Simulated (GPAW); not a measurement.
# Calculated records

BTe (GaSe-type monolayer): one start, several treatments of the self-energy. The cell holds 4 atoms: 2 B and 2 Te. Its edges and angles: a = 3.554 Å, b = 3.554 Å, c = 14.500 Å, α = 90.0°, β = 90.0°, γ = 120.0°. Vacuum lies along c. The calculation used DFT, PBE, plane waves, PAW (and 3 further levels or steps) in GPAW 26.7.0, with cutoff 600 eV, GPAW PAW setups 1.2.1 data release, 9×9×1 k-mesh, nbands 267 in one of its runs. The one-shot HSE06 is 2.063 eV. The G0W0, extrapolated in the cutoff is 2.640 eV. The one-shot PBE0 is 2.717 eV. The known limits are not at the basis limit; no spin-orbit coupling. It took 4 runs, 16 min in all on 4 MPI ranks of Arm Neoverse V1, shared host (the runs of this entry). G0W0, extrapolated in the cutoff: +0.578 eV against one-shot HSE06, at other bands or cutoff, so not like for like. One-shot PBE0: +0.655 eV against one-shot HSE06. The structure was relaxed with PBE. Limits: no spin-orbit coupling. Bands and cutoff are finite, so the gap is not at the basis limit. The miss can reach some tenths of an eV and take either sign; the mesh is an error of its own.

```xyz
4
Lattice="3.5537 0.0000 0.0000 -1.7769 3.0776 0.0000 0.0000 0.0000 14.5000" Properties=species:S:1:pos:R:3
B     0.0000    2.0517    8.1057
B     0.0000    2.0517    6.3943
Te    1.7769    1.0259    9.1633
Te    1.7769    1.0259    5.3367
```

[Paths, hosts, dates, memory and timing lines, banners, echoed tables and standing remarks are left out of the program output.]

[Logs are printed without paths, hosts, clocks, repeated set-up lines and the standing remarks that a program may print on its own settings, such as how far it seeks lower states.]

[Runs of the session that timed out or met a known fault of the program may be left out.]

[Hosts, paths, dates, database ids (printed as entryN), source tags and the programs' standing remarks are cut or masked in the printed files.]
